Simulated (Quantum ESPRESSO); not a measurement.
# Ag3SF (invented, antiperovskite type): band edges, effective masses and transport

How do electrons and holes move in Ag3SF (invented, antiperovskite type)? Find the band edges, their curvature and the transport coefficients against doping.

Main program and level: Quantum ESPRESSO 7.5; DFT PBEsol, scalar-relativistic, plane waves, GBRV ultrasoft pseudopotentials.

Report form: the programs' logs are mostly left out.

## 1. Starting point

It takes space group Pm-3m (No. 221, cubic). The conventional cell has a = 5.980 Å, b = 5.980 Å, c = 5.980 Å, α = 90.00°, β = 90.00°, γ = 90.00°. Nearest to F lie 12 Ag at 4.23 Å. S has 6 Ag at 2.99 Å nearest. Nearest to Ag lie 2 S at 2.99 Å. Farther neighbours and most contacts between anions are not listed.

## 2. A first look on a coarse mesh

A cheap first run: it tells metal from semiconductor and sets the mesh and the occupations of what follows.

probe.in

```
&control
   calculation = 'scf'
   prefix = 'x'
   outdir = './tmp'
   pseudo_dir = './pseudo'
   tprnfor = .true.
   tstress = .true.
   verbosity = 'high'
/
&system
   ibrav = 0
   nat = 5
   ntyp = 3
   ecutwfc = 45.0
   ecutrho = 270.0
   occupations = 'smearing'
   smearing = 'gaussian'
   degauss = 0.01
/
&electrons
   conv_thr = 1.0d-07
   mixing_beta = 0.7
   electron_maxstep = 100
/
ATOMIC_SPECIES
 F      18.9984  F.upf
 S      32.0600  S.upf
 Ag    107.8682  Ag.upf
CELL_PARAMETERS angstrom
     5.980000000    0.000000000    0.000000000
     0.000000000    5.980000000    0.000000000
     0.000000000    0.000000000    5.980000000
ATOMIC_POSITIONS crystal
 F      0.000000000   0.000000000   0.000000000
 S      0.500000000   0.500000000   0.500000000
 Ag     0.500000000   0.500000000   0.000000000
 Ag     0.500000000   0.000000000   0.500000000
 Ag     0.000000000   0.500000000   0.500000000
K_POINTS automatic
 4 4 4 0 0 0
```

Command:

```bash
$ OMP_NUM_THREADS=1 mpirun -n 4 pw.x -nk 4 -in probe.in > probe.out
```

The job ended after 37 s (4 MPI ranks of Arm Neoverse V1, shared host; peak memory 0.23 GiB).

This step gave:

```yaml
free_energy: -13044.0666 eV
energy_per_atom: -2608.8124 eV
volume_per_atom: 42.77 Å³
pressure: -6.762 GPa
gap_on_the_ground_state_mesh: 0 eV
```

The cell starts stretched (-6.8 GPa), and the mesh shows no gap.

## 3. Relaxation

Gaps and masses hang on the geometry, which is therefore relaxed at this level first.

relax.in, as its differences from probe.in of step 2:

```diff
@@ -1,3 +1,3 @@
 &control
-   calculation = 'scf'
+   calculation = 'vc-relax'
    prefix = 'x'
@@ -7,3 +7,5 @@
    tstress = .true.
-   verbosity = 'high'
+   forc_conv_thr = 2.0d-05
+   etot_conv_thr = 1.0d-07
+   nstep = 40
 /
@@ -16,9 +18,14 @@
    occupations = 'smearing'
-   smearing = 'gaussian'
-   degauss = 0.01
+   smearing = 'mv'
+   degauss = 0.02
 /
 &electrons
-   conv_thr = 1.0d-07
+   conv_thr = 1.0d-11
    mixing_beta = 0.7
    electron_maxstep = 100
+/
+&ions
+/
+&cell
+   press_conv_thr = 0.1
 /
@@ -39,2 +46,2 @@
 K_POINTS automatic
- 4 4 4 0 0 0
+ 6 6 6 0 0 0
```

Command:

```bash
$ OMP_NUM_THREADS=1 mpirun -n 4 pw.x -nk 4 -in relax.in > relax.out
```

Wall time 8 min (4 MPI ranks); peak memory 0.24 GiB; 32 min of CPU time.

Step by step:

```
step  energy less that of the first step (eV)  largest force (eV/Å)  volume (Å³)
   1                                   0.0000                0.0000       213.85
   2                                  -0.3118                0.0000       206.56
   3                                  -0.7819                0.0000       195.95
   4                                  -1.4903                0.0000       180.72
   5                                  -2.5627                0.0000       159.38
   6                                  -4.1484                0.0000       130.64
   7                                  -5.2877                0.0000        94.35
   8                                  -5.3313                0.0000       104.43
   9                                  -5.3672                0.0000       100.63
  10                                  -5.3678                0.0000       100.07
  11                                  -5.3678                0.0000       100.12
  12                                  -5.3678                0.0000       100.12
  13                                  -5.1142                0.0000       100.12
```

```
     cell as run  before  after   change
           a (Å)   5.980  4.643  -22.4 %
           b (Å)   5.980  4.643  -22.4 %
           c (Å)   5.980  4.643  -22.4 %
volume (Å³/atom)   42.77  20.02  -53.2 %
```

Final coordinates:

```cif
data_structure
_symmetry_space_group_name_H-M 'P 1'
_symmetry_Int_Tables_number 1
_cell_length_a 4.6434
_cell_length_b 4.6434
_cell_length_c 4.6434
_cell_angle_alpha 90.000
_cell_angle_beta 90.000
_cell_angle_gamma 90.000
_cell_volume 100.12
loop_
_atom_site_label
_atom_site_type_symbol
_atom_site_fract_x
_atom_site_fract_y
_atom_site_fract_z
_atom_site_occupancy
F1 F 0.00000 0.00000 0.00000 1
S2 S 0.50000 0.50000 0.50000 1
Ag3 Ag 0.50000 0.50000 0.00000 1
Ag4 Ag 0.50000 0.00000 0.50000 1
Ag5 Ag 0.00000 0.50000 0.50000 1
```

Numbers from this step:

| Property | Result |
| --- | --- |
| free energy | -13049.0471 eV |
| energy per atom | -2609.8094 eV |
| volume per atom | 20.02 Å³ |
| pressure | -0.002 GPa |
| gap on the ground-state mesh | 1.626 eV |

The cell shrank by 53.2 % in volume.

## 4. Ground state

The self-consistent density of the unstrained cell, on which its band runs build.

scf.in

```
&control
   calculation = 'scf'
   prefix = 'x'
   outdir = './tmp'
   pseudo_dir = './pseudo'
   tprnfor = .true.
   tstress = .true.
/
&system
   ibrav = 0
   nat = 5
   ntyp = 3
   ecutwfc = 45.0
   ecutrho = 270.0
   occupations = 'smearing'
   smearing = 'mv'
   degauss = 0.02
/
&electrons
   conv_thr = 1.0d-12
   mixing_beta = 0.7
   electron_maxstep = 100
/
ATOMIC_SPECIES
 F      18.9984  F.upf
 S      32.0600  S.upf
 Ag    107.8682  Ag.upf
CELL_PARAMETERS angstrom
     4.643419268    0.000000000    0.000000000
     0.000000000    4.643419268    0.000000000
     0.000000000    0.000000000    4.643419268
ATOMIC_POSITIONS crystal
 F      0.000000000   0.000000000   0.000000000
 S      0.500000000   0.500000000   0.500000000
 Ag     0.500000000   0.500000000   0.000000000
 Ag     0.500000000   0.000000000   0.500000000
 Ag     0.000000000   0.500000000   0.500000000
K_POINTS automatic
 6 6 6 0 0 0
```

Command:

```bash
$ OMP_NUM_THREADS=1 mpirun -n 4 pw.x -nk 4 -in scf.in > scf.out
```

Run time: 26 s. Hardware: 4 MPI ranks; peak memory 0.13 GiB.

At this level the gap is 1.63 eV on the k-mesh of the self-consistent run, which can miss the band edges.

## 5. Bands over the whole zone

Transport needs the bands over the whole zone. They are solved at fixed density on 12×12×12 points, with empty bands.

nscf.in, as its differences from scf.in of step 4:

```diff
@@ -1,3 +1,4 @@
 &control
-   calculation = 'scf'
+  verbosity = 'high'
+   calculation = 'nscf'
    prefix = 'x'
@@ -5,6 +6,5 @@
    pseudo_dir = './pseudo'
-   tprnfor = .true.
-   tstress = .true.
 /
 &system
+  nbnd = 46
    ibrav = 0
@@ -19,2 +19,4 @@
 &electrons
+  diago_full_acc = .true.
+  diago_thr_init = 1.0d-9
    conv_thr = 1.0d-12
@@ -38,2 +40,2 @@
 K_POINTS automatic
- 6 6 6 0 0 0
+ 12 12 12 0 0 0
```

Command:

```bash
$ OMP_NUM_THREADS=1 mpirun -n 4 pw.x -nk 4 -in nscf.in > nscf.out
```

The job ended after 38 s (4 MPI ranks; peak memory 0.09 GiB).

Numbers from this step:

| Property | Result |
| --- | --- |
| gap on the band mesh | 1.626 eV |

## 6. Bands along a path

The levels are followed along a path through the zone.

A path through the symmetry points, for the eye.

bands.in, as its differences from nscf.in of step 5:

```diff
@@ -2,3 +2,3 @@
   verbosity = 'high'
-   calculation = 'nscf'
+   calculation = 'bands'
    prefix = 'x'
@@ -39,3 +39,12 @@
  Ag     0.000000000   0.500000000   0.500000000
-K_POINTS automatic
- 12 12 12 0 0 0
+K_POINTS crystal
+ 50
+   0.000000000  0.000000000  0.000000000 1
+   0.000000000  0.062500000  0.000000000 1
+   0.000000000  0.125000000  0.000000000 1
+   0.000000000  0.187500000  0.000000000 1
+   0.000000000  0.250000000  0.000000000 1
+   0.000000000  0.312500000  0.000000000 1
+   0.000000000  0.375000000  0.000000000 1
+   0.000000000  0.437500000  0.000000000 1
+      [... 42 more points cut here ...]
```

Command:

```bash
$ OMP_NUM_THREADS=1 mpirun -n 4 pw.x -nk 4 -in bands.in > bands.out
```

Elapsed: 24 s, on 4 MPI ranks; peak memory 0.09 GiB.

The electronic bands at the labelled points (eV, zero at the Fermi or highest occupied level of the dense run; v1 is the highest filled band, c1 the lowest empty one):

```
    point     v4     v3     v2     v1    c1    c2    c3    c4
        Γ  -3.39  -1.94  -1.94  -1.94  0.52  2.63  2.63  6.67
  halfway  -3.17  -1.94  -1.87  -1.87  1.16  2.77  3.15  6.38
        X  -2.77  -1.94  -1.80  -1.80  1.29  2.95  4.21  5.88
  halfway  -2.34  -1.74  -1.60  -1.37  1.67  2.82  3.62  5.07
        M  -1.98  -1.67  -1.11  -1.11  1.32  1.49  5.35  5.35
  halfway  -2.69  -1.80  -1.75  -1.60  1.69  3.05  3.44  4.51
        Γ  -3.39  -1.94  -1.94  -1.94  0.52  2.63  2.63  6.67
  halfway  -2.39  -1.58  -1.58  -1.48  2.76  3.47  3.47  4.06
        R  -2.35  -1.14  -1.14  -1.14  2.22  2.22  2.22  6.71
  halfway  -1.99  -1.62  -1.34  -1.29  2.96  3.04  3.25  3.75
        X  -2.77  -1.94  -1.80  -1.80  1.29  2.95  4.21  5.88
jump to R  -2.35  -1.14  -1.14  -1.14  2.22  2.22  2.22  6.71
  halfway  -2.02  -1.44  -1.13  -1.13  1.79  3.26  3.38  3.38
        M  -1.98  -1.67  -1.11  -1.11  1.32  1.49  5.35  5.35
```

On this path the gap is indirect, 1.63 eV, with the valence top at M and the conduction bottom at Γ. The least direct gap is 2.43 eV.

## 7. Effective masses

The curvature is taken from levels at small steps around each extremum, in 13 directions and at two step lengths.

bands.in, as its differences from that of step 6:

```diff
@@ -40,11 +40,11 @@
 K_POINTS crystal
- 50
+ 212
    0.000000000  0.000000000  0.000000000 1
-   0.000000000  0.062500000  0.000000000 1
-   0.000000000  0.125000000  0.000000000 1
-   0.000000000  0.187500000  0.000000000 1
-   0.000000000  0.250000000  0.000000000 1
-   0.000000000  0.312500000  0.000000000 1
-   0.000000000  0.375000000  0.000000000 1
-   0.000000000  0.437500000  0.000000000 1
-      [... 42 more points cut here ...]
+   0.005912185  0.000000000  0.000000000 1
+   0.000000000  0.005912185  0.000000000 1
+   0.000000000  0.000000000  0.005912185 1
+   0.004180546  0.004180546  0.000000000 1
+   0.004180546 -0.004180546  0.000000000 1
+   0.004180546  0.000000000  0.004180546 1
+   0.004180546  0.000000000 -0.004180546 1
+      [... 204 more points cut here ...]
```

Elapsed: 92 s, on 4 MPI ranks; peak memory 0.09 GiB.

Numbers from this step:

```yaml
gap: 1.626 eV
least_direct_gap_at_the_extrema: 2.432 eV
```

Principal masses from central differences at 0.008 and 0.03 1/Å; none where several bands meet, where no mass tensor could be fitted or where the gap at the point is too small for a parabola; 0.04 and 0.08 1/Å away from Γ, extrapolated to zero step, since the plane-wave count jumps with k. Band extrema:

```
      band  point  k1    k2    k3  valleys in the zone  degeneracy  E - E_VBM (eV)  direct gap there (eV)  m1 (m_e)  m2 (m_e)  m3 (m_e)  DOS mass of one valley (m_e)  conductivity mass (m_e)  non-parabolicity (1/eV)
conduction      Γ   0     0     0                    1           1           1.626                  2.463     0.394     0.394     0.394                         0.394                    0.394                        -
conduction      X   0     0  -0.5                    3           1           2.396                  3.089     0.499     0.499      23.1                          1.79                     0.74                        -
conduction      M   0  -0.5  -0.5                    3           1           2.432                  2.432     0.207     0.207      0.72                         0.314                    0.272                        -
   valence      M   0  -0.5  -0.5                    3           2               0                  2.432         -         -         -                             -                        -                        -
```

Cartesian directions of the cell. Directional masses, by row:

```
      band  point  branch from the edge  offset from the edge (eV)  m along 100 (m_e)  m along 010 (m_e)  m along 001 (m_e)  m along 110 (m_e)  m along 101 (m_e)  m along 011 (m_e)  m along 111 (m_e)
conduction      Γ                     1                          0              0.394              0.394              0.394              0.394              0.394              0.394              0.394
conduction      X                     1                          0              0.498              0.498               22.7              0.499              0.977              0.977               0.74
conduction      M                     1                          0               0.72              0.207              0.207              0.322              0.322              0.207              0.272
   valence      M                     1                          0               16.2               1.82               1.82               3.27               3.27                1.8               2.56
   valence      M                     2                          0               16.2              0.418              0.418              0.815              0.815              0.419              0.621
```

Band alignment, in eV, zero at the valence-band maximum:

```
              energy (eV)
conduction Γ         1.63
conduction X         2.40
conduction M         2.43
   valence M         0.00
   valence M         0.00
```

The refined gap is 1.626 eV, within a few meV of the value on the ground-state mesh.

(Continued in part 2 of 2.)

[Launcher and loader lines and one remark on files are left out of these logs.]

[Logs are printed without paths, hosts, clocks, repeated set-up lines and the standing remarks that a program may print on its own settings, such as how far it seeks lower states.]

[Hosts, paths, dates, database ids (printed as entryN), source tags and the programs' standing remarks are cut or masked in the printed files.]
